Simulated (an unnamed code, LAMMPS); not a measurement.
# Liquid Cu47Zr53 (at. %) at 1800 K (62 atoms): cheaper and dearer calculations compared, part 2 of 2

Aim: see how far forces, energy and pressure of liquid Cu47Zr53 (at. %) at 1800 K (62 atoms) move when the settings change, and what each change costs. A setting counts as converged where the r.m.s. difference of forces stays under 1 % of the r.m.s. force.

unnamed code; Kohn-Sham DFT, PBE, PAW (set soft_2), plane waves.

The cell: 29 Cu and 33 Zr. The network of bonds at the start is that of the classical potential that made the cell.

So far. Step 4 (Cutoff 300 eV): Forces differ from the reference by 25 meV/Å r.m.s., 1.9 % of their size, over a tolerance of 1 %; the energy by +139 meV/atom and the pressure by +0.24 GPa. The setting is coarser than the default on purpose.

## Step 5: Γ point alone

Dropping to Γ tests how far the cell itself samples the zone.

File input.yaml:

```yaml
crystal:
  lattice:
    - [10.69802, 0.0, 0.0]
    - [0.0, 10.69802, 0.0]
    - [0.0, 0.0, 10.69802]
  atoms:
    [... the 62 atom lines of step 3 ...]
kpoints:
  mp_grid: { grid: [1, 1, 1] }
hamiltonian:
  xc: pbe
scf:
  occupations: { method: fermi_dirac, width: 0.1 }
output:
  forces: true
  stress: true
  populations: true
  dos:
    method: { smearing: { sigma: 0.1 } }
    de: 0.1
    projected: { site_lists: { Cu: [Cu], Zr: [Zr] } }
  eigenvalues: true
```

The run is started by

```bash
$ dft run input.yaml --threads 4 --pin off --max-ram 8192MiB --backend cpu --events-out ev --progress --plain --runs-dir out
```

Numbers of over 12 decimals in the logs are rounded to 6 here.

What it wrote:

```text
[...]
Crystal: 62 atoms, lattice volume = 1224.363 Å³
Basis set: ecut = 420 eV, 23847 PW (Γ), exchange–correlation on 144×144×144 points (8 copies of the dense FFT grid, shifted against one another)
Bands: 569, of which v1, the nominal top of the filled ones, is band 474 counted from 1 (473 counted from 0)
Symmetry: 1 space group operations
[...]
k-points: 1
[...]
SCF iter   1: F=—  HF=-330177.799396 eV  |F-HF|=—  |Δ(HF+E_count)|=         —  Δρ=6.67e-3  dr2=2.05e0  ethr=1.77e-3  ⟨swp⟩=5.0  Hψ=1754  notcnv=0  defer=1
[...]
SCF iter  11: F=-330177.687144 eV  HF=-330177.687144 eV  |F-HF|=4.56e-8  |Δ(HF+E_count)|=   2.52e-8  Δρ=1.72e-6  dr2=5.53e-8  ethr=1.06e-11  ⟨swp⟩=9.0  Hψ=1730  notcnv=0
SCF 1 converged in 11 iterations: F = -330177.687144 eV  dr2 = 5.53e-8
[...]
SCF converged after 11 iterations
Free energy (F): -330177.687144 eV
[...]
Internal energy: -330175.457165 eV  (E = F + TS)
E sigma→0 (E₀):  -330176.572155 eV
Entropy (-TS):   -2.229980 eV (-35.967 meV/atom)
Fermi energy:    13.105724 eV
[...]
--- Forces (eV/Å), atoms counted from 1 ---
  atom   1  Cu    -0.81176516     2.01074869    -0.41161013
  atom   2  Cu     0.38185663    -0.04621388     1.29224322
  atom   3  Cu     0.35389261    -0.28508891    -0.37626900
  atom   4  Cu    -1.18795720    -0.58319100    -0.61545433
  atom   5  Cu    -0.27252907    -0.50257998    -1.18700772
  atom   6  Cu     8.37246287     0.71794985     1.10828840
  atom   7  Cu     1.36961286     1.67888419     0.70791086
  atom   8  Cu     1.34352660    -2.52993791     0.54628528
  atom   9  Cu    -0.32020572    -0.22792176    -0.53984048
  atom  10  Cu    -6.76182827     1.25713100    -0.34088334
  atom  11  Cu    -0.10082045     0.20885788     0.23046489
  atom  12  Cu    -0.16809991     1.10146699    -0.40510655
  atom  13  Cu     0.31998754     0.08830455     0.06278851
  atom  14  Cu    -0.52017968    -0.25324469     0.41009100
[...]
atom  61  Zr     2.32306236    -0.84218887    -0.42610485
  atom  62  Zr    -2.10594812     1.63405942     1.34414208
  max |Σ_I F_I| component: 9.25e-6 eV/Å
--- Stress (GPa, compression-positive) ---
        0.392778      -0.975438       0.236839
       -0.975438      -0.250997       0.095292
        0.236839       0.095292      -3.284858
  P = ⅓ Tr σ = -1.0477 GPa (-10.477 kbar)
--- Band table (eV) ---
[...]
--- Löwdin populations: 62 sites ---
  site symbol       q [e]
     0     Cu     18.7590
     1     Cu     18.6580
     2     Cu     18.7096
[...]
61     Zr     12.0588
  spilling = 0.007667 (of n_electrons = 947.000000)
```

The job ended after 67 s (4 threads of AMD EPYC 7571, shared host; peak memory 2.1 GiB).

Forces differ from the reference by 88 meV/Å r.m.s., 6.5 % of their size, far over a tolerance of 1 %; the energy by +3.5 meV/atom and the pressure by -0.080 GPa. The setting is coarser than the default on purpose.

## Step 6: Support functions medium

With localised support functions most steps grow linearly with size, though the diagonalisation grows faster unless the density matrix is cut; this run measures error and cost at this size. The level medium gives here a grid of 48×48×48 points and a radius of 4.05 Å.

This step: Kohn-Sham DFT, PBE, PAW (set soft_2), localised support functions (medium) (unnamed code).

input.yaml, the sections that differ from step 5:

```yaml
kpoints:
  mp_grid: { grid: [2, 2, 2] }
scf:
  occupations: { method: fermi_dirac, width: 0.1 }
  eigensolver: { kind: { support_functions: { accuracy: medium } } }
  max_iter: 150
output:
  forces: true
  stress: true
# crystal, hamiltonian: as in step 5
```

What it wrote:

```text
Warning: scf.eigensolver.kind.support_functions: disabling space-group detection — the functions' gradient is summed over unrotated k-points, so no spatial operation reduces the k-mesh or symmetrises the density; time reversal is kept, so that k and −k are solved as one point where they differ and the mesh holds both, and exact exchange and, on two spinor components, a DFT+U term hold to it where the run has them: [...]
settings of this run that can trade accuracy for cost: scf.eigensolver.kind.support_functions [...]
[...]
Crystal: 62 atoms, lattice volume = 1224.363 Å³
Basis set: ecut = 420 eV, 23847 PW (Γ), exchange–correlation on 144×144×144 points (8 copies of the dense FFT grid, shifted against one another)
Bands: 569, of which v1, the nominal top of the filled ones, is band 474 counted from 1 (473 counted from 0)
Symmetry: 1 space group operations
k-points: 8
[...]
Eigensolver: Support functions (medium, 48×48×48 points, laid for a spacing of at most 0.228497 Å, radius 4.046685 Å, 2 species' potentials softened for the grid, 2 wholly corrected for its errors in the mean over positions, 2 with the egg-box correction, energy correction by stochastic trace)
[...]
SCF iter   1: F=—  HF=-330863.897048 eV  |F-HF|=—  |Δ(HF+E_count)|=         —  Δρ=1.09e0  dr2=2.45e4  ethr=1.00e-1
[...]
SCF iter  24: F=-330177.956818 eV  HF=-330177.956819 eV  |F-HF|=2.64e-7  |Δ(HF+E_count)|=   1.79e-3  Δρ=5.30e-6  dr2=3.19e-7  ethr=1.45e-10
SCF 1 converged in 24 iterations: F = -330178.000694 eV  dr2 = 3.19e-7
[...]
SCF converged after 24 iterations
Stability not checked: this state was not tested for a lower state beside it, because the mixer in use, unlike msr1, does not test its closes by its own steps (another_mixer; see scf.mixing.algorithm and scf.lower_state_search)
Free energy (F): -330178.000694 eV
[...]
Internal energy: -330175.768024 eV  (E = F + TS)
E sigma→0 (E₀):  -330176.884359 eV
Entropy (-TS):   -2.232670 eV (-36.011 meV/atom)
Fermi energy:    13.104664 eV
[...]
--- Forces (eV/Å), atoms counted from 1 ---
  atom   1  Cu    -0.87131745     2.03014720    -0.44208252
  atom   2  Cu     0.23113622    -0.00366941     1.28216306
  atom   3  Cu     0.34513447    -0.30681497    -0.34755699
  atom   4  Cu    -1.19413853    -0.64886858    -0.54473584
  atom   5  Cu    -0.23284417    -0.48084817    -1.16761104
  atom   6  Cu     8.41181889     0.71340486     1.13685068
  atom   7  Cu     1.33713229     1.71248798     0.68097954
  atom   8  Cu     1.34907320    -2.53031033     0.62823779
  atom   9  Cu    -0.31141044    -0.24291656    -0.49176681
  atom  10  Cu    -6.82523189     1.22103392    -0.35385556
  atom  11  Cu    -0.09136358     0.18461822     0.27679878
  atom  12  Cu    -0.18039740     1.13696626    -0.33929421
  atom  13  Cu     0.33075929     0.17304580     0.03378309
  atom  14  Cu    -0.50662052    -0.29516904     0.42925593
[...]
atom  61  Zr     2.11721664    -0.91536294    -0.42987713
  atom  62  Zr    -1.96898181     1.49952272     1.35185665
  max |Σ_I F_I| component: 8.13e-3 eV/Å
--- Stress (GPa, compression-positive) ---
        0.498502      -1.159823       0.225274
       -1.159822      -0.189819       0.172592
        0.225273       0.172593      -3.185068
  P = ⅓ Tr σ = -0.9588 GPa (-9.588 kbar)
--- Band table (eV; the first three rows and the last of 8) ---
[...]
guard bands above this table: 62 of the run's 569 bands (output.publish_guard_bands: true publishes all)
[...]
```

Run time: 14 min. Hardware: 4 threads; peak memory 3 GiB.

The program notes that the band table was not solved further than the SCF left it and it switched symmetry off.

Keys that differ from the reference: support_functions.accuracy = "medium" and scf.max_iter = 150.

Forces differ from the reference by 1.3 meV/Å r.m.s., 0.095 % of their size, well within a tolerance of 1 %; the energy by -1.6 meV/atom.

## Step 7: Cost against change

Differences are against the plane-wave reference (Kohn-Sham DFT, PBE, PAW (set soft_2), plane waves), whose r.m.s. force component is 1.35 eV/Å. Energies are set beside the reference only for runs with its functional, potentials and electron count. The program adds a Pulay correction for the finite basis to its stress, so pressure follows the cutoff otherwise than in a code without one. Times are for 4 threads of AMD EPYC 7571, shared host. The reference's time includes the DOS and grids, which some other runs skip.

```csv
run,"Δ force, r.m.s. (meV/Å)",share of r.m.s. force (%),Δ energy (meV/atom),Δ pressure (GPa),cycles,time,host memory (GiB)
reference,-,-,-,-,11,15 min,6.0
cutoff 300 eV,25.3,1.87,139,0.237,11,11 min,5.5
Γ point alone,88.2,6.51,3.48,-0.0804,11,67 s,2.1
support functions medium,1.29,0.0951,-1.58,0.0085,24,14 min,3.0
```

## Step 8: What the reference run shows

With the settings judged, the reference run is read for its physics.

Neighbours are counted within 3.88 Å (Zr-Zr), 3.88 Å (Zr-Cu), 3.46 Å (Cu-Cu), cutoffs set anew for this text.

Length of the force by element and coordination:

```csv
element,coordination,atoms,mean length of the force (eV/Å),spread,least,most
Cu,all,29,2.13,1.95,0.339,8.53
Cu,8,1,0.376,0,0.376,0.376
Cu,9,4,3.97,2.67,1.92,8.53
Cu,10,11,2.22,2.02,0.578,6.95
Cu,11,6,1.82,1.40,0.339,4.76
Cu,12,5,1.69,0.870,0.347,2.94
Cu,13,2,0.858,0.426,0.432,1.28
Zr,all,33,1.51,0.849,0.288,3.37
Zr,9,1,1.36,0,1.36,1.36
Zr,11,6,2.03,0.627,1.19,3.06
Zr,12,1,0.501,0,0.501,0.501
Zr,13,14,1.67,0.914,0.288,3.37
Zr,14,6,1.02,0.474,0.563,1.76
Zr,15,5,1.23,0.838,0.342,2.82
```

Density of states as counts of states in windows of 1 eV (from the Fermi level), total and the larger projections:

```csv
from (eV),to (eV),total,Cu d,Zr d,Zr s,Cu s
-14,-8,0.0,0.0,0.0,0.0,0.0
-8,-7,0.1,0.0,0.0,0.0,0.0
-7,-6,3.8,0.1,0.1,1.2,2.3
-6,-5,10.3,1.4,0.8,2.9,5.0
-5,-4,45.5,28.3,5.4,4.3,7.0
-4,-3,165.3,138.8,14.8,5.3,5.2
-3,-2,111.6,90.2,11.7,5.0,3.4
-2,-1,51.6,15.4,26.0,5.3,2.8
-1,0,64.5,6.2,47.9,3.7,2.4
0,1,61.2,3.7,47.2,2.9,2.0
1,2,48.0,2.0,37.5,2.3,1.6
```

The stored curve holds about 453 of the 947 electrons; the rest, give or take the few that broadening carries across the Fermi level, lie in deeper levels below its range.

The levels nearest the highest filled one (over half full), pooled over k-points and spins:

```csv
level less the highest filled one (eV),occupation
-0.0148,1.09
-0.0136,1.08
-0.01,1.06
-0.009,1.06
-0.0064,1.05
0,1.01
0.0036,0.996
0.0073,0.977
0.0117,0.955
0.0146,0.941
0.0191,0.919
0.0257,0.886
```

Valence density in the ab plane at fractional z = 0.607, with atoms of Cu and Zr within 0.2 Å of it. It is the smooth field of the valence electrons, not physical close to the nuclei.

Values in e/Å³, 13 rows by 16 columns, each cell a mean:
```
 0  0  0  1  5  1  0  0  1  1  0  0  0  1  1  0
 2  0  0  5 21  2  0  0  0  0  0  0  0  0  0  2
 3  1  0  0  1  0  0  0  0  0  0  0  0  0  0  3
 0  0  0  0  0  0  0  0  1  0  0  0  1  0  0  0
 0  0  0  2  2  0  0  3 28  4  0  3 22  3  0  0
 1  0  1  3  3  1  0  1  5  1  0  1  4  1  1  3
 3  0  0  1  1  0  0  0  0  1  0  0  0  0  3 26
 0  0  0  0  0  0  0  0  9 23  2  7  8  0  0  1
 4  0  0  0  1  2  1  0  3  7  1 11 13  0  0  6
 6  0  0  0  0  1  1  0  0  0  0  0  0  0  0  9
 0  0  0  0  0  0  0  0  0  0  0  0  0  0  0  0
 0  0  0  0  0  0  0  0  0  0  0  0  0  3  1  0
 0  0  0  0  0  0  0  0  1  3  0  0  1 22  6  0
```
Columns run along a (10.7 Å), rows up along b (10.7 Å). Atoms in or near the plane, at fractional coordinates: Cu at (0.74, 0.37), Cu at (0.57, 0.39), Cu at (0.77, 0.63), Cu at (0.85, 0.04), Cu at (0.96, 0.50), Cu at (0.26, 0.89), Cu at (0.52, 0.63), Zr at (0.24, 0.58).

Electrostatic potential energy in the ab plane at fractional z = 0.607, with atoms of Cu and Zr within 0.2 Å of it. With pseudopotentials it is smooth inside the atoms' cores, unlike the true potential.

Values in eV, 13 rows by 16 columns, each cell a mean:
```
 11  14  15  -1 -15   6  14  14   5  -3  10  15  12   0   6  10
-26   3  12 -18 -38  -5  15  16  16  14  13  14  16  15   6 -22
-37  -3  13  11   5  13  15  16  15  14  14  15  16  15   3 -32
  3  11  14  13  13  15  15  11   1   9  14  11   3  11  12   5
 15  15   6 -19 -18   7  14 -12 -40 -16  12 -11 -39 -13  14  15
  6  13  -2 -40 -39  -1  14   4 -15   2  14   5 -12   3   5 -10
-14  14  10  -2  -2  10  16  15   9   6  14  13  13  14 -13 -40
  8  15  15  14  11   7  10  11 -25 -37  -6 -21 -22   9   9  -2
-13  12  16  13  -1 -25  -7   9  -8 -18   0 -27 -28   7   9 -19
-20  12  16  14   4 -12   0  13  15  15  13   8   9  14   7 -26
 12  14  15  16  14  11  12  15  16  16  11   5   8  14  15  12
 13  10  12  16  16  13  11  12  13  12  12  10   5 -10   2  15
 14  11  13  15  15  13  10   9  -5 -18   7  14  -5 -40 -22  12
```
Columns run along a (10.7 Å; values clipped at the 3rd and 97th percentile), rows up along b (10.7 Å). Atoms in or near the plane, at fractional coordinates: Cu at (0.74, 0.37), Cu at (0.57, 0.39), Cu at (0.77, 0.63), Cu at (0.85, 0.04), Cu at (0.96, 0.50), Cu at (0.26, 0.89), Cu at (0.52, 0.63), Zr at (0.24, 0.58).

Within 0.4 eV of the Fermi level the largest share is Zr d (82 % of the projected weight).

## Step 9: Distances and neighbours

Bonds and neighbours are counted at the geometry of the runs.

Density 6.58 g/cm³, 19.75 Å³ an atom.

Pair distribution functions g(r), in bins of 0.2 Å:

```csv
r (Å),total,Zr-Zr,Zr-Cu,Cu-Cu
1.80,0.07,0.00,0.00,0.33
2.00,0.12,0.00,0.00,0.55
2.20,0.20,0.00,0.10,0.68
2.40,0.70,0.00,0.63,1.76
2.60,1.16,0.26,1.43,1.73
2.80,2.29,1.01,3.29,1.61
3.00,2.08,2.59,2.41,0.65
3.20,1.50,2.00,1.52,0.79
3.40,1.11,1.53,1.02,0.80
3.60,0.81,1.39,0.51,0.71
3.80,0.69,0.89,0.49,0.89
4.00,0.65,0.84,0.55,0.65
4.20,0.72,0.55,0.49,1.45
4.40,0.61,0.47,0.63,0.78
4.60,0.98,0.89,0.78,1.53
4.80,0.96,0.78,1.01,1.06
5.00,1.05,0.78,1.20,1.07
5.20,1.26,1.49,1.21,1.08
```

Bonds by pair of elements; cutoffs follow the first minimum of g(r), held within bounds set by covalent radii, and pairs that aren't listed don't count as bonded (cutoffs were set anew for this text, so counts can differ from the run's own analysis):

```csv
pair A-B,cutoff (Å),bonds,mean length (Å),spread (Å),shortest (Å),B about A,A about B
Zr-Zr,3.88,114,3.29,0.306,2.59,6.91,6.91
Zr-Cu,3.88,200,3.05,0.357,2.23,6.06,6.90
Cu-Cu,3.46,53,2.75,0.373,1.89,3.65,3.65
```

How many atoms have how many bonded neighbours:

```csv
element,mean,8,9,10,11,12,13,14,15
Cu,10.6,1,4,11,6,5,2,0,0
Zr,13.0,0,1,0,6,1,14,6,5
```

Bond length by coordination (bonds to H left out):

```csv
element,coordination,atoms,mean bond length (Å)
Cu,8,1,2.76
Cu,9,4,2.85
Cu,10,11,2.96
Cu,11,6,2.96
Cu,12,5,2.96
Cu,13,2,3.04
Zr,9,1,2.88
Zr,11,6,3.10
Zr,12,1,3.18
Zr,13,14,3.17
Zr,14,6,3.26
Zr,15,5,3.23
```

With the cutoffs above, 38 % of Cu atoms have 10 and 42 % of Zr atoms have 13 bonded neighbours.

Local excerpt of 13 atoms (numbers count through the whole input) about Cu2, which has 11 bonded neighbours where the commonest count for Cu is 10; x, y, z are measured from there.

```csv
atom,x,y,z,distance (Å),bonds,Fx,Fy,Fz (eV/Å)
Cu2,0.00,0.00,0.00,0.00,11,0.23,0.00,1.28
Zr58,-1.70,0.47,-1.80,2.51,13,-0.89,0.12,-0.28
Zr30,0.99,-1.39,-2.03,2.66,15,-0.45,-1.06,-0.10
Cu22,0.14,-2.61,0.62,2.69,10,3.09,3.07,2.50
Zr43,1.93,-0.66,1.81,2.73,9,0.64,-0.74,-0.95
Zr50,1.58,1.80,-1.67,2.93,13,-2.38,0.72,-2.00
Zr56,0.92,2.27,1.67,2.96,15,-0.20,0.00,-0.28
Cu17,2.94,0.29,-0.75,3.05,10,2.40,-1.70,1.74
Cu9,-0.96,0.06,3.00,3.15,10,-0.31,-0.24,-0.49
Zr57,-2.59,1.59,1.03,3.20,11,2.51,-1.65,0.60
Cu25,-3.29,-1.25,-0.38,3.54,10,-1.46,0.33,-0.25
Zr42,-2.16,-2.61,1.45,3.68,13,-0.40,0.25,1.11
Zr46,-1.82,-2.58,-2.24,3.87,15,-0.84,0.09,-0.46
```

The column of bonds counts only the pairs Zr-Zr within 3.88 Å, Zr-Cu within 3.88 Å, Cu-Cu within 3.46 Å; other neighbours, such as metal atoms beside each other in a compound, aren't counted, and periodic images can show an atom twice.

## Step 10: What came out

```json
{
 "free energy per atom": "-5325.4500 eV/atom",
 "pressure": "-0.9673 GPa",
 "r.m.s. force component": "1.354 eV/Å",
 "wall time of the 4 DFT runs": "41 min"
}
```

In words: No finished run tests a higher cutoff or a denser k-mesh on its own, so convergence there is open, and in a cell without a clear gap sampling can be the largest error. Of the numerical variants, support functions medium (0.095 %) stays within 1 % of the reference; cutoff 300 eV (1.9 %) and Γ point alone (6.5 %) lie over 1 %. Differences between support functions and plane waves include what basis error the plane-wave run still has.

211 levels are partly filled, by over 2 % (on the run's k-points), as in a metal. With the cutoffs above, 38 % of Cu atoms have 10 and 42 % of Zr atoms have 13 bonded neighbours.

**Limits.** The force components of 1.4 eV/Å r.m.s. reflect the temperature of the frame as well as the gap between the generating potential and DFT. The stress is far from hydrostatic: its diagonal is 0.5, -0.2, -3.2 GPa, compression counted positive. The pressure of a single frame lacks the kinetic term.

[Logs are printed without paths, hosts, clocks, repeated set-up lines and the standing remarks that a program may print on its own settings, such as how far it seeks lower states.]

[Hosts, paths, dates, database ids (printed as entryN), source tags and the programs' standing remarks are cut or masked in the printed files.]
